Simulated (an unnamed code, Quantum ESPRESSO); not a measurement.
# STM maps of Y2NS2 MXene, 1 layer, part 2 of 6

Aim: filled- and empty-state images of Y2NS2 MXene, 1 layer in the Tersoff-Hamann picture.

Quantum ESPRESSO 7.5; plane-wave DFT, PBEsol, GBRV ultrasoft pseudopotentials; geometry and cross-check by the unnamed code with PAW datasets.

So far. Step 2 (Relaxation with the unnamed code): The relaxation lowers the energy by 46 meV an atom.

### Step 3. SCF with pw.x

Both faces are alike, so no dipole correction is needed.

Level of this step: plane-wave DFT, PBEsol, GBRV ultrasoft pseudopotentials (Quantum ESPRESSO 7.5).

scf.in reads:

```
&control
  prefix = 'scf'
  outdir = './out'
  pseudo_dir = './pseudo'
  calculation = 'scf'
  tprnfor = .true.
/
&system
  ibrav = 0
  nat = 5
  ntyp = 3
  ecutwfc = 40
  ecutrho = 200
  occupations = 'smearing'
  smearing = 'gaussian'
  degauss = 0.01
  nspin = 2
  starting_magnetization(2) = 0.17
/
&electrons
  conv_thr = 1e-07
  mixing_beta = 0.4
  electron_maxstep = 120
  mixing_mode = 'local-TF'
/
ATOMIC_SPECIES
  S   32.0600  s_pbesol_v1.4.uspp.F.UPF
  Y   88.9058  y_pbesol_v1.4.uspp.F.UPF
  N   14.0070  n_pbesol_v1.2.uspp.F.UPF
CELL_PARAMETERS angstrom
  3.40626000000301 0.00000000000000 0.00000000000000
  -1.70313000000151 2.94990769189739 0.00000000000000
  0.00000000000000 0.00000000000000 22.56105542700000
ATOMIC_POSITIONS crystal
  S   0.333333333333 0.666666666667 0.356431385709
  Y   0.666666666667 0.333333333333 0.436550006921
  N   -0.000000000000 -0.000000000000 0.500000000000
  Y   0.333333333333 0.666666666667 0.563449993079
  S   0.666666666667 0.333333333333 0.643568614291
K_POINTS automatic
  12 12 1 0 0 0
```

Launch:

```console
OMP_NUM_THREADS=1 mpirun -n 4 pw.x -nk 4 -in scf.in > scf.out
```

The program printed:

```text
Program PWSCF v.7.5 starts
[citation notice left out]

     Parallel version (MPI & OpenMP), running on       4 processor cores
     Number of MPI processes:                 4
     Threads/MPI process:                     1

     MPI processes distributed on     1 nodes
[...]
Current dimensions of program PWSCF are:
     Max number of different atomic species (ntypx) = 10
     Max number of k-points (npk) =  40000
     Max angular momentum in pseudopotentials (lmaxx) =  4
     Message from routine setup:
     using ibrav=0 with symmetry is DISCOURAGED, use correct ibrav instead

     K-points division:     npool     =       4
     Subspace diagonalization in iterative solution of the eigenvalue problem:
     a serial algorithm will be used

     G-vector sticks info
     --------------------
     sticks:   dense  smooth     PW     G-vecs:    dense   smooth      PW
     Sum         583     451    139                73217    52197    8705

     Using Slab Decomposition

     bravais-lattice index     =            0
     lattice parameter (alat)  =       6.4369  a.u.
     unit-cell volume          =    1529.8267 (a.u.)^3
     number of atoms/cell      =            5
     number of atomic types    =            3
     number of electrons       =        39.00
     number of Kohn-Sham states=           24
     kinetic-energy cutoff     =      40.0000  Ry
     charge density cutoff     =     200.0000  Ry
     scf convergence threshold =      1.0E-07
     mixing beta               =       0.4000
     number of iterations used =            8  local-TF  mixing
     Exchange-correlation= SLA  PW   PSX  PSC
                           (   1   4  10   8   0   0   0)

     celldm(1)=   6.436899  celldm(2)=   0.000000  celldm(3)=   0.000000
     celldm(4)=   0.000000  celldm(5)=   0.000000  celldm(6)=   0.000000

     crystal axes: (cart. coord. in units of alat)
               a(1) = (   1.000000   0.000000   0.000000 )
               a(2) = (  -0.500000   0.866025   0.000000 )
               a(3) = (   0.000000   0.000000   6.623410 )

     reciprocal axes: (cart. coord. in units 2 pi/alat)
               b(1) = (  1.000000  0.577350 -0.000000 )
               b(2) = (  0.000000  1.154701  0.000000 )
               b(3) = (  0.000000 -0.000000  0.150980 )

     PseudoPot. # 1 for S  read from file:
     ./pseudo/s_pbesol_v1.4.uspp.F.UPF
     Pseudo is Ultrasoft + core correction, Zval =  6.0
     Generated by new atomic code, or converted to UPF format
     Using radial grid of  907 points,  6 beta functions with:
                l(1) =   0
                l(2) =   0
                l(3) =   1
                l(4) =   1
                l(5) =   2
                l(6) =   2
     Q(r) pseudized with  8 coefficients,  rinner =    1.300   1.300   1.300
                                                       1.300   1.300

     PseudoPot. # 2 for Y  read from file:
     ./pseudo/y_pbesol_v1.4.uspp.F.UPF
     Pseudo is Ultrasoft + core correction, Zval = 11.0
     Generated by new atomic code, or converted to UPF format
     Using radial grid of  885 points,  6 beta functions with:
                l(1) =   0
                l(2) =   0
                l(3) =   1
                l(4) =   1
                l(5) =   2
                l(6) =   2
     Q(r) pseudized with  8 coefficients,  rinner =    1.200   1.200   1.200
                                                       1.200   1.200

     PseudoPot. # 3 for N  read from file:
     ./pseudo/n_pbesol_v1.2.uspp.F.UPF
     Pseudo is Ultrasoft + core correction, Zval =  5.0
     Generated by new atomic code, or converted to UPF format
     Using radial grid of  729 points,  4 beta functions with:
                l(1) =   0
                l(2) =   0
                l(3) =   1
                l(4) =   1
     Q(r) pseudized with  8 coefficients,  rinner =    0.900   0.900   0.900

     atomic species   valence    mass     pseudopotential
     S                 6.00    32.06000     S ( 1.00)
     Y                11.00    88.90580     Y ( 1.00)
     N                 5.00    14.00700     N ( 1.00)

     Starting magnetic structure
     atomic species   magnetization
     S               0.000
     Y               0.170
     N               0.000

     12 Sym. Ops., with inversion, found

   Cartesian axes

     site n.     atom                  positions (alat units)
         1        S      tau(   1) = (  -0.0000000   0.5773503   2.3607911  )
         2        Y      tau(   2) = (   0.5000000   0.2886751   2.8914495  )
         3        N      tau(   3) = (   0.0000000   0.0000000   3.3117048  )
         4        Y      tau(   4) = (  -0.0000000   0.5773503   3.7319601  )
         5        S      tau(   5) = (   0.5000000   0.2886751   4.2626186  )

     number of k points=    19  Gaussian smearing, width (Ry)=  0.0100
                       cart. coord. in units 2pi/alat
        k(    1) = (   0.0000000   0.0000000   0.0000000), wk =   0.0069444
        k(    2) = (   0.0000000   0.0962250   0.0000000), wk =   0.0416667
        k(    3) = (   0.0000000   0.1924501   0.0000000), wk =   0.0416667
        k(    4) = (   0.0000000   0.2886751   0.0000000), wk =   0.0416667
        k(    5) = (   0.0000000   0.3849002   0.0000000), wk =   0.0416667
        k(    6) = (   0.0000000   0.4811252   0.0000000), wk =   0.0416667
        k(    7) = (   0.0000000  -0.5773503   0.0000000), wk =   0.0208333
        k(    8) = (   0.0833333   0.1443376   0.0000000), wk =   0.0416667
        k(    9) = (   0.0833333   0.2405626   0.0000000), wk =   0.0833333
        k(   10) = (   0.0833333   0.3367877   0.0000000), wk =   0.0833333
[...]
k(   19) = (   0.3333333   0.5773503   0.0000000), wk =   0.0138889

     Dense  grid:    73217 G-vectors     FFT dimensions: (  30,  30, 192)

     Smooth grid:    52197 G-vectors     FFT dimensions: (  25,  25, 180)

     Generating pointlists ...
     new r_m :   0.3235 (alat units)  2.0822 (a.u.) for type    1
     new r_m :   0.2946 (alat units)  1.8961 (a.u.) for type    2
     new r_m :   0.2946 (alat units)  1.8961 (a.u.) for type    3

     Initial potential from superposition of free atoms

     starting charge      38.9917, renormalised to      39.0000

     negative rho (up, down):  1.902E-04 1.314E-04
     Starting wfcs are   38 randomized atomic wfcs

[...]
total energy              =    -253.91609773 Ry
     estimated scf accuracy    <       0.00643745 Ry

     total magnetization       =     0.01 Bohr mag/cell
     absolute magnetization    =     0.02 Bohr mag/cell

     iteration #  7     ecut=    40.00 Ry     beta= 0.40
[...]
total energy              =    -253.91673885 Ry
     estimated scf accuracy    <       0.00165949 Ry

     total magnetization       =    -0.02 Bohr mag/cell
     absolute magnetization    =     0.03 Bohr mag/cell

     iteration #  8     ecut=    40.00 Ry     beta= 0.40
[...]
negative rho (up, down):  6.889E-04 6.673E-04

[...]
total energy              =    -253.91644440 Ry
     estimated scf accuracy    <       0.00128017 Ry

     total magnetization       =    -0.02 Bohr mag/cell
     absolute magnetization    =     0.02 Bohr mag/cell

     iteration #  9     ecut=    40.00 Ry     beta= 0.40
[...]
negative rho (up, down):  1.667E-03 1.668E-03

[...]
total energy              =    -253.91619931 Ry
     estimated scf accuracy    <       0.00125497 Ry

     total magnetization       =    -0.00 Bohr mag/cell
     absolute magnetization    =     0.02 Bohr mag/cell

     iteration # 10     ecut=    40.00 Ry     beta= 0.40
[...]
negative rho (up, down):  1.706E-03 1.711E-03

[...]
total energy              =    -253.91609595 Ry
     estimated scf accuracy    <       0.00105755 Ry

     total magnetization       =    -0.00 Bohr mag/cell
     absolute magnetization    =     0.01 Bohr mag/cell

     iteration # 11     ecut=    40.00 Ry     beta= 0.40
[...]
negative rho (up, down):  4.418E-04 4.422E-04

[...]
total energy              =    -253.91622984 Ry
     estimated scf accuracy    <       0.00025813 Ry

     total magnetization       =    -0.00 Bohr mag/cell
     absolute magnetization    =     0.00 Bohr mag/cell

     iteration # 12     ecut=    40.00 Ry     beta= 0.40
[...]
negative rho (up, down):  1.400E-04 1.397E-04

[...]
total energy              =    -253.91631042 Ry
     estimated scf accuracy    <       0.00022676 Ry

     total magnetization       =    -0.00 Bohr mag/cell
     absolute magnetization    =     0.00 Bohr mag/cell

     iteration # 13     ecut=    40.00 Ry     beta= 0.40
[...]
negative rho (up, down):  1.680E-04 1.679E-04

[...]
total energy              =    -253.91634111 Ry
     estimated scf accuracy    <       0.00000603 Ry

     total magnetization       =    -0.00 Bohr mag/cell
     absolute magnetization    =     0.00 Bohr mag/cell

     iteration # 14     ecut=    40.00 Ry     beta= 0.40
[...]
negative rho (up, down):  1.602E-04 1.601E-04

[...]
total energy              =    -253.91634527 Ry
     estimated scf accuracy    <       0.00000529 Ry

     total magnetization       =    -0.00 Bohr mag/cell
     absolute magnetization    =     0.00 Bohr mag/cell

     iteration # 15     ecut=    40.00 Ry     beta= 0.40
[...]
negative rho (up, down):  1.662E-04 1.662E-04

[...]
total energy              =    -253.91634506 Ry
     estimated scf accuracy    <       0.00000125 Ry

     total magnetization       =    -0.00 Bohr mag/cell
     absolute magnetization    =     0.00 Bohr mag/cell

     iteration # 16     ecut=    40.00 Ry     beta= 0.40
[...]
negative rho (up, down):  1.699E-04 1.699E-04

[...]
total energy              =    -253.91634554 Ry
     estimated scf accuracy    <       0.00000078 Ry

     total magnetization       =    -0.00 Bohr mag/cell
     absolute magnetization    =     0.00 Bohr mag/cell

     iteration # 17     ecut=    40.00 Ry     beta= 0.40
[...]
negative rho (up, down):  1.703E-04 1.703E-04

     Magnetic moment per site  (integrated on atomic sphere of radius R)
     atom   1 (R=0.323)  charge=  4.6933  magn= -0.0001
     atom   2 (R=0.295)  charge=  7.7625  magn=  0.0000
     atom   3 (R=0.295)  charge=  5.2132  magn= -0.0000
     atom   4 (R=0.295)  charge=  7.7625  magn=  0.0000
     atom   5 (R=0.323)  charge=  4.6933  magn= -0.0001

[...]
End of self-consistent calculation

 ------ SPIN UP ------------

          k = 0.0000 0.0000 0.0000 (  6613 PWs)   bands (ev):

   -41.3239 -41.2644 -21.9026 -21.3036 -21.0900 -21.0900 -21.0526 -21.0526
   -13.1353 -11.9171 -11.6004  -4.3636  -2.6780  -2.3563  -2.3563  -1.3228
    -0.1247  -0.1247   0.3916   0.3916   2.0398   2.9999   3.0000   3.2451

          k = 0.0000 0.0962 0.0000 (  6575 PWs)   bands (ev):

   -41.3167 -41.2590 -21.8805 -21.3090 -21.1440 -21.1142 -21.1079 -21.0604
   -13.0603 -11.8647 -11.6045  -4.2240  -2.9233  -2.3361  -2.0941  -1.5219
    -0.2781  -0.1598  -0.0807   0.2606   2.1123   2.6405   3.1623   3.6048

          k = 0.0000 0.1925 0.0000 (  6575 PWs)   bands (ev):

   -41.2968 -41.2444 -21.8235 -21.3886 -21.2835 -21.2106 -21.1528 -21.0853
   -12.8831 -11.7219 -11.5899  -3.8643  -3.1661  -2.3029  -2.0805  -1.7374
    -1.0423  -0.6878  -0.2794   0.0075   1.7536   2.7000   3.5930   3.6272

          k = 0.0000 0.2887 0.0000 (  6569 PWs)   bands (ev):

   -41.2689 -41.2247 -21.7828 -21.5776 -21.4581 -21.2167 -21.2100 -21.1224
   -12.7284 -11.5314 -11.4739  -3.6095  -3.1741  -2.4633  -2.3111  -2.2084
    -1.5808  -1.1180  -0.4562  -0.2014   1.1316   3.2058   3.3100   4.2640

          k = 0.0000 0.3849 0.0000 (  6527 PWs)   bands (ev):

   -41.2398 -41.2060 -21.8993 -21.7325 -21.4970 -21.2645 -21.2104 -21.1609
   -12.6897 -11.3070 -11.2563  -3.8500  -3.2658  -2.7483  -2.4231  -2.3766
    -1.9848  -1.2253  -0.6122  -0.3356   0.6277   2.9138   4.0205   5.1162

          k = 0.0000 0.4811 0.0000 (  6512 PWs)   bands (ev):

   -41.2171 -41.1934 -22.0441 -21.8580 -21.4309 -21.3033 -21.2148 -21.1895
   -12.7203 -11.1291 -11.0261  -4.3028  -3.4642  -2.7955  -2.7176  -2.4528
    -1.8599  -1.2654  -0.7210  -0.3983   0.3105   2.6848   4.8938   5.9094

[...]
the Fermi energy is    -0.3557 ev

!    total energy              =    -253.91634562 Ry
     estimated scf accuracy    <       0.00000003 Ry
     smearing contrib. (-TS)   =      -0.00202414 Ry
     internal energy E=F+TS    =    -253.91432148 Ry

     The total energy is F=E-TS. E is the sum of the following terms:
     one-electron contribution =   -1716.67722619 Ry
     hartree contribution      =     862.75842413 Ry
     xc contribution           =     -76.69224530 Ry
     ewald contribution        =     676.69672587 Ry

     total magnetization       =    -0.00 Bohr mag/cell
     absolute magnetization    =     0.00 Bohr mag/cell

     convergence has been achieved in  17 iterations

     negative rho (up, down):  1.703E-04 1.703E-04

     Forces acting on atoms (cartesian axes, Ry/au):

     atom    1 type  1   force =     0.00000000   -0.00000000    0.00951858
     atom    2 type  2   force =     0.00000000    0.00000000    0.00362398
     atom    3 type  3   force =     0.00000000    0.00000000    0.00000000
     atom    4 type  2   force =    -0.00000000    0.00000000   -0.00362398
     atom    5 type  1   force =    -0.00000000    0.00000000   -0.00951858

     Total force =     0.014404     Total SCF correction =     0.000349

[...]
=------------------------------------------------------------------------------=
   JOB DONE.
=------------------------------------------------------------------------------=
```

Numbers from this step:

```
free energy             : -3454.7079 eV
energy at zero smearing : -3454.6941 eV
Fermi energy            : -0.3557 eV
```

### Step 4. Potential by pp.x

The electrostatic potential (plot_num = 11) is written and averaged over planes.

pot.in reads:

```
&inputpp
  prefix = 'scf'
  outdir = './out'
  filplot = 'pot.dat'
  plot_num = 11
/
```

Launch:

```console
OMP_NUM_THREADS=1 mpirun -n 4 pp.x -in pot.in > pot.out
```

The program printed:

```text
[banner, memory and clock lines left out]
Program POST-PROC v.7.5 starts

          URL

     ./out/scf.save/

     IMPORTANT: XC functional enforced from input :
     Exchange-correlation= PBESOL
                           (   1   4  10   8   0   0   0)
     Any further DFT definition will be discarded
     Please, verify this is what you really want

     negative rho (up, down):  1.703E-04 1.703E-04

     Calling punch_plot, plot_num =  11
     Writing data to file  pot.dat
     Message from routine chdens:
     namelist plot not found or invalid, exiting
```

This step gave:

| Quantity | Value |
| --- | --- |
| work function of the upper face | 6.848 eV |
| slope of the potential above | 2.86e-6 eV/Å |
| upper vacuum line continued to the top atoms, over the Fermi level | 6.848 eV |
| work function of the lower face | 6.848 eV |
| slope of the potential below | -3.30e-6 eV/Å |
| lower vacuum line continued to the bottom atoms, over the Fermi level | 6.848 eV |

The potential energy, planar mean oscillates, so the rows of the table below give means over windows of 2 Å about each position, cut where the curve ends. Its maxima inside the range that stand out by 2 % of the span (Å: eV): 8.8: -1.91, 10.8: -3.22, 11.8: -3.22, 13.7: -1.91. Its minima: 8.1: -9.91, 9.9: -22.1, 11.3: -6.93, 12.7: -22.1, 14.5: -9.91.

Electrostatic potential energy of an electron; zero at the Fermi level. The potential energy, planar mean by z; means over each step:

z (Å), potential energy, planar mean (eV) and a bar from the least value:
```
     1.00        6.8 ##############################
     3.00        6.8 ##############################
     5.00        6.8 ##############################
     7.00        2.4 #######################
     9.00      -10.0 ###
    11.00       -7.2 #######
    13.00      -11.6 
    15.00       -1.7 ################
    17.00        6.8 ##############################
    19.00        6.8 ##############################
    21.00        6.8 ##############################
```

The vacuum is flat to 0.1 meV/Å, so its level is well defined. Inside the slab the curve depends on the local part of the pseudopotentials; only the vacuum level has a meaning of its own.

(Part 2 of 6 ends here.)

[Logs are printed without paths, hosts, clocks, repeated set-up lines and the standing remarks that a program may print on its own settings, such as how far it seeks lower states.]

[Hosts, paths, dates, database ids (printed as entryN), source tags and the programs' standing remarks are cut or masked in the printed files.]

[Maps of the electrostatic potential energy from the unnamed code leave out the sawtooth potential of an applied field or a dipole correction, so their vacuum need not be flat; planar profiles and work functions include it.]
